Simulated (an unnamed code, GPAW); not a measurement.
## Work function of a 11-layer slab of Au(110) at several levels

Aim: the work function of both faces of a 11-layer slab of Au(110), and its spread over functionals and bases.

Program: GPAW 26.7.0 and the unnamed code. Level of theory: unnamed-code plane waves; slab in vacuum with a dipole correction, relaxation; PAW set soft_1, in the first sound run; inputs show where later runs differ. Results are calculated unless marked as measured.

This is a report of a sequence of runs, with most program output left out.

**1. Starting point**

The cell holds 11 atoms: 11 Au. Its edges and angles: a = 4.080 Å, b = 2.885 Å, c = 32.425 Å, α = 90.0°, β = 90.0°, γ = 90.0°. Vacuum lies along c.

**2. Relaxing the atoms**

Forces are removed first; all later runs use this geometry. The lowest 5 atoms are held at bulk positions and keep their forces.

input.yaml

```yaml
crystal:
  lattice:
    - [4.08, 0.0, 0.0]
    - [0.0, 2.8849956672, 0.0]
    - [0.0, 0.0, 32.4249783362]
  atoms:
    - { symbol: Au, position: [0.0, 0.0, 0.2775637938] }
    - { symbol: Au, position: [0.5, 0.5, 0.322051035] }
    - { symbol: Au, position: [0.0, 0.0, 0.3665382763] }
    - { symbol: Au, position: [0.5, 0.5, 0.4110255175] }
    - { symbol: Au, position: [0.0, 0.0, 0.4555127588] }
    - { symbol: Au, position: [0.5, 0.5, 0.5] }
    - { symbol: Au, position: [0.0, 0.0, 0.5444872412] }
    - { symbol: Au, position: [0.5, 0.5, 0.5889744825] }
    - { symbol: Au, position: [0.0, 0.0, 0.6334617237] }
    - { symbol: Au, position: [0.5, 0.5, 0.677948965] }
    - { symbol: Au, position: [0.0, 0.0, 0.7224362062] }
kpoints:
  mp_grid: { grid: [8, 11, 1] }
hamiltonian:
  xc: pbe
  pseudopotentials: { kind: paw, paw: { folder: soft_1 } }
scf:
  occupations: { method: fermi_dirac, width: 0.1 }
efield:
  axis: 3
  dipole_correction: true
  ramp_width: 0.05
relax:
  f_tol: 0.02
  max_steps: 60
  constraints: [{ sites: [0, 1, 2, 3, 4] }]
output:
  write_potential: true
  write_density: true
  volumetric_format: npy
```

Run with:

```bash
dft run input.yaml --threads 4 --pin off --max-ram 8192MiB --backend cpu --events-out ev --progress --plain --runs-dir out
```

Run time: 5.4 min. Hardware: 4 threads of Arm Neoverse N1, shared host; peak memory 1.7 GiB.

Step by step:

```tsv
step	energy less that of the first step (eV)	largest force component (eV/Å)
1	0.0000	0.6501
2	-0.0830	0.1676
3	-0.1337	0.0706
4	-0.1366	0.0070
```

The run keeps the 4 symmetry operations that it works with, so distortions that break them were not tested.

The atoms that moved most (Å):

```tsv
atom	dx	dy	dz	length
Au10	0.000	0.000	0.433	0.433
Au11	0.000	0.000	0.349	0.349
Au9	0.000	0.000	0.287	0.287
Au8	0.000	0.000	0.244	0.244
Au7	0.000	0.000	0.159	0.159
Au6	0.000	0.000	0.102	0.102
```

The relaxed structure:

```cif
data_structure
_symmetry_space_group_name_H-M 'P 1'
_symmetry_Int_Tables_number 1
_cell_length_a 4.0800
_cell_length_b 2.8850
_cell_length_c 32.4250
_cell_angle_alpha 90.000
_cell_angle_beta 90.000
_cell_angle_gamma 90.000
_cell_volume 381.67
loop_
_atom_site_label
_atom_site_type_symbol
_atom_site_fract_x
_atom_site_fract_y
_atom_site_fract_z
_atom_site_occupancy
Au1 Au 0.00000 0.00000 0.27756 1
Au2 Au 0.50000 0.50000 0.32205 1
Au3 Au 0.00000 0.00000 0.36654 1
Au4 Au 0.50000 0.50000 0.41103 1
Au5 Au 0.00000 0.00000 0.45551 1
Au6 Au 0.50000 0.50000 0.50315 1
Au7 Au 0.00000 0.00000 0.54939 1
Au8 Au 0.50000 0.50000 0.59649 1
Au9 Au 0.00000 0.00000 0.64230 1
Au10 Au 0.50000 0.50000 0.69131 1
Au11 Au 0.00000 0.00000 0.73319 1
```

This step gave:

```
free energy             : -144661.9617 eV
smearing term TS        : 0.09188 eV
symmetry operations     : 4
upper work function     : 4.978 eV
lower work function     : 4.946 eV
dipole along the normal : -0.002047 e·Å
dipole field            : -9.70e-4 V/Å
vacuum level above      : 12.49 eV
vacuum level below      : 12.46 eV
```

The electrostatic potential energy of an electron (with the applied field's), less the Fermi level, planar mean oscillates, so the rows of the table below give means over windows of 1.44 Å about each position, cut where the curve ends. Its maxima inside the range that stand out by 2 % of the span (Å: eV): 9.7: -7.15, 11.1: -7.57, 12.5: -7.61, 14.1: -7.59, 15.6: -5.93, 17.0: -6.62, 18.6: -6.15, 20.0: -6.78, 21.6: -5.18, 23.2: -8.37. Its minima: 9.1: -8.63, 10.5: -9.31, 11.8: -9.44, 13.3: -9.45, 14.7: -9.29, 16.3: -9.15, 17.9: -9.13, 19.3: -9.17, 20.8: -9.05, 22.5: -9.24, 23.6: -8.84.

The electrostatic potential energy of an electron (with the applied field's), less the Fermi level, planar mean by z; means over each step:

```tsv
z (Å)	electrostatic potential energy of an electron (with the applied field's), less the Fermi level, planar mean (eV)
0.72	4.95
2.16	4.95
3.60	4.95
5.04	4.94
6.48	4.88
7.92	1.35
9.36	-7.76
10.80	-8.42
12.24	-8.52
13.68	-8.51
15.12	-7.75
16.56	-7.92
18.00	-7.83
19.44	-7.97
20.88	-7.67
22.32	-7.93
23.76	-7.26
25.20	3.48
26.64	4.95
28.08	4.98
29.52	4.98
30.96	4.98
```

The valence density, planar mean oscillates, so the rows of the table below give means over windows of 1.44 Å about each position, cut where the curve ends. Its maxima inside the range that stand out by 2 % of the span (Å: e/Å³): 9.1: 1.47, 10.4: 1.50, 11.8: 1.51, 13.3: 1.50, 14.7: 1.50, 16.3: 1.50, 17.9: 1.50, 19.3: 1.51, 20.8: 1.49, 22.5: 1.51, 23.8: 1.50. Its minima: 9.7: 0.726, 11.1: 0.725, 12.5: 0.726, 14.0: 0.726, 15.6: 0.581, 17.0: 0.647, 18.6: 0.600, 20.0: 0.661, 21.6: 0.532, 23.1: 0.834.

Table of valence density, planar mean by z; means over each step:

```tsv
z (Å)	valence density, planar mean (e/Å³)
5.04	5.5e-5
6.48	0.00274
7.92	0.239
9.36	1.10
10.80	1.12
12.24	1.12
13.68	1.12
15.12	1.06
16.56	1.08
18.00	1.08
19.44	1.09
20.88	1.08
22.32	1.10
23.76	1.08
25.20	0.0766
26.64	0.00105
28.08	2.1e-5
```

The relaxation lowered the energy of the cell by 0.137 eV.

**3. Plane waves, PBE**

The work function is the vacuum plateau of the electrostatic potential less the Fermi level; a dipole layer lets the two faces have plateaus of their own.

This step: GPAW, PAW setups; slab in vacuum (GPAW 26.7.0).

run.py

```python
import json
import numpy as np
from ase import Atoms
from gpaw import GPAW, PW

slab = Atoms(
    ['Au', 'Au', 'Au', 'Au', 'Au', 'Au', 'Au', 'Au', 'Au', 'Au', 'Au'],
    positions=[
        [0.00000, 0.00000, 9.00000],
        [2.04000, 1.44250, 10.44250],
        [0.00000, 0.00000, 11.88500],
        [2.04000, 1.44250, 13.32749],
        [0.00000, 0.00000, 14.76999],
        [2.04000, 1.44250, 16.31462],
        [0.00000, 0.00000, 17.81397],
        [2.04000, 1.44250, 19.34102],
        [0.00000, 0.00000, 20.82665],
        [2.04000, 1.44250, 22.41568],
        [0.00000, 0.00000, 23.77368]],
    cell=[[4.08, 0.0, 0.0], [0.0, 2.885, 0.0], [0.0, 0.0, 32.42498]],
    pbc=[True, True, False])

slab.calc = GPAW(mode=PW(400), xc='PBE', kpts={'size': (8, 11, 1), 'gamma': True},
                 occupations={'name': 'fermi-dirac', 'width': 0.1}, nbands='160%',
                 convergence={'density': 1e-05}, maxiter=200,
                 poissonsolver={'dipolelayer': 'xy'},
                 symmetry={'tolerance': 1e-3}, txt='slab.txt')
result = {}
energy = slab.get_potential_energy()
fermi = slab.calc.get_fermi_level()
v = slab.calc.get_electrostatic_potential().mean((0, 1)) - fermi
n = slab.calc.get_pseudo_density().mean((0, 1))
L = slab.cell[2, 2]
z = np.arange(len(v)) * L / len(v)
low, high = slab.positions[:, 2].min(), slab.positions[:, 2].max()
below, above = np.interp([low - 6.8, high + 6.8], z, v)
slopes = [np.interp(x, z, np.gradient(v, z)) for x in (low - 6.8, high + 6.8)]
eps = np.array([[slab.calc.get_eigenvalues(k, s) for k in range(len(slab.calc.get_ibz_k_points()))]
                for s in range(slab.calc.get_number_of_spins())]) - fermi
top, bottom = eps[eps < 0].max(), eps[eps > 0].min()
dipole = slab.get_dipole_moment()[2]
print(f'energy {energy:.4f} eV, Fermi level {fermi:.4f} eV, dipole {dipole:.5f} e A')
print(f'potential 6.8 A off the faces, from the Fermi level: lower {below:.4f} eV, upper {above:.4f} eV')
print(f'slope of the potential there: lower {slopes[0]:.5f}, upper {slopes[1]:.5f} eV/A')
print(f'nearest levels on the mesh: {top:.4f} and {bottom:.4f} eV')
print('magnetic moment', round(slab.get_magnetic_moment(), 3))
result.update(energy=energy, fermi=fermi, dipole=dipole, below=below, above=above, slopes=slopes, edges=[top, bottom],
              z=z.tolist(), v=v.tolist(), n=n.tolist(), positions=slab.positions.tolist(),
              forces=slab.get_forces(apply_constraint=False).tolist(), moments=slab.get_magnetic_moments().tolist())
json.dump(result, open('result.json', 'w'))
```

Run with:

```bash
OMP_NUM_THREADS=1 OPENBLAS_NUM_THREADS=1 python run.py
```

This step gave:

```
dipole along the normal                    : -0.003138 e·Å
levels nearest the Fermi level on the mesh : -0.005924, 0.02406 eV from the Fermi level
upper work function                        : 4.964 eV
lower work function                        : 4.931 eV
```

The electrostatic potential energy of an electron (without an applied field's), less the Fermi level, planar mean oscillates, so the rows of the table below give means over windows of 1.51 Å about each position, cut where the curve ends. Its maxima inside the range that stand out by 2 % of the span (Å: eV): 9.7: -5.98, 11.1: -6.41, 12.6: -6.47, 14.1: -6.39, 15.6: -4.88, 17.1: -5.46, 18.6: -5.07, 20.1: -5.62, 21.6: -4.21, 23.1: -7.26. Its minima: 9.0: -12.7, 10.5: -13.5, 11.9: -13.7, 13.3: -13.7, 14.8: -13.4, 16.3: -13.4, 17.8: -13.4, 19.3: -13.4, 20.9: -13.2, 22.5: -13.4, 23.8: -12.9.

The electrostatic potential energy of an electron (without an applied field's), less the Fermi level, planar mean by z; means over each step:

z (Å), electrostatic potential energy of an electron (without an applied field's), less the Fermi level, planar mean (eV) and a bar from the least value:
```
     0.76        4.9 ##############################
     2.27        4.9 ##############################
     3.78        4.9 ##############################
     5.29        4.9 ##############################
     6.80        4.8 ##############################
     8.31       -2.8 ###############
     9.82       -9.7 #
    11.33      -10.1 
    12.84      -10.1 
    14.35       -9.9 
    15.86       -9.0 ##
    17.37       -9.3 #
    18.88       -9.1 ##
    20.39       -9.4 #
    21.90       -8.6 ###
    23.41      -10.0 
    24.92        1.8 ########################
    26.43        4.9 ##############################
    27.94        5.0 ##############################
    29.45        5.0 ##############################
    30.96        5.0 ##############################
```

The pseudo valence density, planar mean oscillates, so the rows of the table below give means over windows of 2 Å about each position, cut where the curve ends. Its maxima inside the range that stand out by 2 % of the span (Å: e/Å³): 9.1: 0.808, 10.4: 0.838, 11.9: 0.852, 13.4: 0.837, 14.7: 0.832, 16.2: 0.810, 17.7: 0.819, 19.2: 0.812, 20.8: 0.823, 22.5: 0.840, 23.8: 0.824. Its minima: 9.7: 0.489, 11.2: 0.493, 12.5: 0.492, 14.1: 0.487, 15.6: 0.437, 17.1: 0.458, 18.6: 0.445, 20.1: 0.465, 21.6: 0.416, 23.1: 0.536.

Pseudo valence density, planar mean against z; means over each step:

```tsv
z (Å)	pseudo valence density, planar mean (e/Å³)
4	5.4e-6
6	0.00122
8	0.238
10	0.654
12	0.618
14	0.678
16	0.599
18	0.591
20	0.659
22	0.608
24	0.483
26	0.0112
28	4.2e-5
```

Force by atom:

```tsv
atom	x (eV/Å)	y (eV/Å)	z (eV/Å)	size
Au1	0.000	0.000	-0.153	0.153
Au2	0.000	0.000	-0.711	0.711
Au3	0.000	0.000	0.000	0.000
Au4	0.000	0.000	0.234	0.234
Au5	0.000	0.000	0.484	0.484
Au6	0.000	0.000	0.000	0.000
Au7	0.000	0.000	0.003	0.003
Au8	0.000	0.000	0.001	0.001
Au9	0.000	0.000	0.016	0.016
Au10	0.000	0.000	-0.015	0.015
Au11	0.000	0.000	0.144	0.144
```

The potential is flat to 6.8e-5 eV/Å where it is read, so the vacuum is wide enough. The geometry is the other program's minimum; here the largest force on a free atom is 0.14 eV/Å.

**4. Self-consistent run: xc = "RPBE"**

The same geometry under RPBE, to see how far the functional moves the levels against the vacuum.

Changes to run.py since step 3:

```diff
@@ -22,3 +22,3 @@
 
-slab.calc = GPAW(mode=PW(400), xc='PBE', kpts={'size': (8, 11, 1), 'gamma': True},
+slab.calc = GPAW(mode=PW(400), xc='RPBE', kpts={'size': (8, 11, 1), 'gamma': True},
                  occupations={'name': 'fermi-dirac', 'width': 0.1}, nbands='160%',
```

Numbers from this step:

```yaml
dipole_along_the_normal: -0.003022 e·Å
levels_nearest_the_fermi_level_on_the_mesh: -0.01986, 0.001413 eV from the Fermi level
upper_work_function: 4.784 eV
lower_work_function: 4.753 eV
```

The electrostatic potential energy of an electron (without an applied field's), less the Fermi level, planar mean oscillates, so the rows of the table below give means over windows of 1.51 Å about each position, cut where the curve ends. Its maxima inside the range that stand out by 2 % of the span (Å: eV): 9.7: -6.11, 11.1: -6.53, 12.6: -6.58, 14.1: -6.50, 15.6: -5.00, 17.1: -5.58, 18.6: -5.19, 20.1: -5.74, 21.6: -4.34, 23.1: -7.38. Its minima: 9.0: -12.8, 10.5: -13.6, 11.9: -13.8, 13.3: -13.8, 14.8: -13.5, 16.3: -13.5, 17.8: -13.5, 19.3: -13.5, 20.9: -13.3, 22.5: -13.5, 23.8: -13.0.

The electrostatic potential energy of an electron (without an applied field's), less the Fermi level, planar mean by z; means over each step:

```tsv
z (Å)	electrostatic potential energy of an electron (without an applied field's), less the Fermi level, planar mean (eV)
0.76	4.75
2.27	4.75
3.78	4.75
5.29	4.75
6.80	4.58
8.31	-2.94
9.82	-9.86
11.33	-10.2
12.84	-10.2
14.35	-10.0
15.86	-9.12
17.37	-9.46
18.88	-9.24
20.39	-9.50
21.90	-8.70
23.41	-10.1
24.92	1.59
26.43	4.73
27.94	4.78
29.45	4.78
30.96	4.78
```

The pseudo valence density, planar mean oscillates, so the rows of the table below give means over windows of 1 Å about each position, cut where the curve ends. Its maxima inside the range that stand out by 2 % of the span (Å: e/Å³): 9.1: 0.809, 10.4: 0.839, 11.9: 0.852, 13.4: 0.838, 14.7: 0.832, 16.2: 0.810, 17.7: 0.820, 19.2: 0.813, 20.8: 0.823, 22.5: 0.840, 23.8: 0.825. Its minima: 9.7: 0.489, 11.2: 0.492, 12.5: 0.492, 14.1: 0.486, 15.6: 0.436, 17.1: 0.457, 18.6: 0.444, 20.1: 0.464, 21.6: 0.415, 23.1: 0.535.

Table of pseudo valence density, planar mean by z; means over each step:

z (Å), pseudo valence density, planar mean (e/Å³) and a bar:
```
        5      0.000 
        6      0.001 
        7      0.009 
        8      0.157 #######
        9      0.656 ############################
       10      0.627 ###########################
       11      0.602 ##########################
       12      0.698 ##############################
       13      0.657 ############################
       14      0.586 #########################
       15      0.660 ############################
       16      0.631 ###########################
       17      0.552 ########################
       18      0.669 #############################
       19      0.629 ###########################
       20      0.563 ########################
       21      0.661 ############################
       22      0.594 ##########################
       23      0.638 ###########################
       24      0.595 ##########################
       25      0.089 ####
       26      0.005 
       27      0.000 
       28      0.000
```

Force by atom:

```tsv
atom	x (eV/Å)	y (eV/Å)	z (eV/Å)	size
Au1	0.000	0.000	-0.400	0.400
Au2	0.000	0.000	-0.746	0.746
Au3	0.000	0.000	0.001	0.001
Au4	0.000	0.000	0.241	0.241
Au5	0.000	0.000	0.498	0.498
Au6	0.000	0.000	-0.002	0.002
Au7	0.000	0.000	0.003	0.003
Au8	0.000	0.000	-0.002	0.002
Au9	0.000	0.000	0.017	0.017
Au10	0.000	0.000	-0.001	0.001
Au11	0.000	0.000	0.389	0.389
```

The upper face's work function is 4.784 eV, against 4.964 eV in the first plane-wave PBE run at this geometry.

**5. OptPBE vdW: xc = "optPBE-vdW"**

The same geometry under optPBE-vdW, to see how far the functional moves the levels against the vacuum (the van der Waals functionals take revPBE setups).

Changes to run.py since step 4:

```diff
@@ -22,3 +22,3 @@
 
-slab.calc = GPAW(mode=PW(400), xc='RPBE', kpts={'size': (8, 11, 1), 'gamma': True},
+slab.calc = GPAW(mode=PW(400), xc='optPBE-vdW', kpts={'size': (8, 11, 1), 'gamma': True},
                  occupations={'name': 'fermi-dirac', 'width': 0.1}, nbands='160%',
```

This step gave:

```yaml
dipole_along_the_normal: -0.002655 e·Å
levels_nearest_the_fermi_level_on_the_mesh: -0.04773, 0.01054 eV from the Fermi level
upper_work_function: 5.146 eV
lower_work_function: 5.121 eV
```

The upper face's work function is 5.146 eV, against 4.964 eV in the first plane-wave PBE run at this geometry.

**6. Self-consistent run: xc = "LDA"**

The same geometry under LDA, to see how far the functional moves the levels against the vacuum.

Changes to run.py since step 5:

```diff
@@ -22,3 +22,3 @@
 
-slab.calc = GPAW(mode=PW(400), xc='optPBE-vdW', kpts={'size': (8, 11, 1), 'gamma': True},
+slab.calc = GPAW(mode=PW(400), xc='LDA', kpts={'size': (8, 11, 1), 'gamma': True},
                  occupations={'name': 'fermi-dirac', 'width': 0.1}, nbands='160%',
```

This step gave:

```yaml
dipole_along_the_normal: -0.003294 e·Å
levels_nearest_the_fermi_level_on_the_mesh: -0.009214, 0.01760 eV from the Fermi level
upper_work_function: 5.377 eV
lower_work_function: 5.341 eV
```

The electrostatic potential energy of an electron (without an applied field's), less the Fermi level, planar mean oscillates, so the rows of the table below give means over windows of 1.51 Å about each position, cut where the curve ends. Its maxima inside the range that stand out by 2 % of the span (Å: eV): 9.7: -5.56, 11.1: -5.99, 12.6: -6.05, 14.1: -5.97, 15.6: -4.46, 17.1: -5.04, 18.6: -4.65, 20.1: -5.20, 21.6: -3.78, 23.1: -6.85. Its minima: 9.0: -12.3, 10.5: -13.1, 11.9: -13.3, 13.3: -13.3, 14.8: -13.1, 16.3: -13.0, 17.8: -13.0, 19.3: -13.0, 20.9: -12.9, 22.5: -13.0, 23.8: -12.5.

Electrostatic potential energy of an electron (without an applied field's), less the Fermi level, planar mean against z; means over each step:

z (Å), electrostatic potential energy of an electron (without an applied field's), less the Fermi level, planar mean (eV) and a bar from the least value:
```
     0.76        5.3 ##############################
     2.27        5.3 ##############################
     3.78        5.3 ##############################
     5.29        5.3 ##############################
     6.80        5.2 ##############################
     8.31       -2.4 ###############
     9.82       -9.3 #
    11.33       -9.7 
    12.84       -9.7 
    14.35       -9.5 
    15.86       -8.6 ##
    17.37       -8.9 #
    18.88       -8.7 ##
    20.39       -9.0 #
    21.90       -8.2 ###
    23.41       -9.6 
    24.92        2.2 ########################
    26.43        5.3 ##############################
    27.94        5.4 ##############################
    29.45        5.4 ##############################
    30.96        5.4 ##############################
```

The upper face's work function is 5.377 eV, against 4.964 eV in the first plane-wave PBE run at this geometry.

**7. Self-consistent run: xc = "vdW-DF2"**

The same geometry under vdW-DF2, to see how far the functional moves the levels against the vacuum (the van der Waals functionals take revPBE setups).

Changes to run.py since step 6:

```diff
@@ -22,3 +22,3 @@
 
-slab.calc = GPAW(mode=PW(400), xc='LDA', kpts={'size': (8, 11, 1), 'gamma': True},
+slab.calc = GPAW(mode=PW(400), xc='vdW-DF2', kpts={'size': (8, 11, 1), 'gamma': True},
                  occupations={'name': 'fermi-dirac', 'width': 0.1}, nbands='160%',
```

Numbers from this step:

```yaml
dipole_along_the_normal: -0.002044 e·Å
levels_nearest_the_fermi_level_on_the_mesh: -0.02610, 0.02609 eV from the Fermi level
upper_work_function: 5.359 eV
lower_work_function: 5.342 eV
```

The upper face's work function is 5.359 eV, against 4.964 eV in the first plane-wave PBE run at this geometry.

[end of part 1 of 2]

[Logs are printed without paths, hosts, clocks, repeated set-up lines and the standing remarks that a program may print on its own settings, such as how far it seeks lower states.]

[Hosts, paths, dates, database ids (printed as entryN), source tags and the programs' standing remarks are cut or masked in the printed files.]
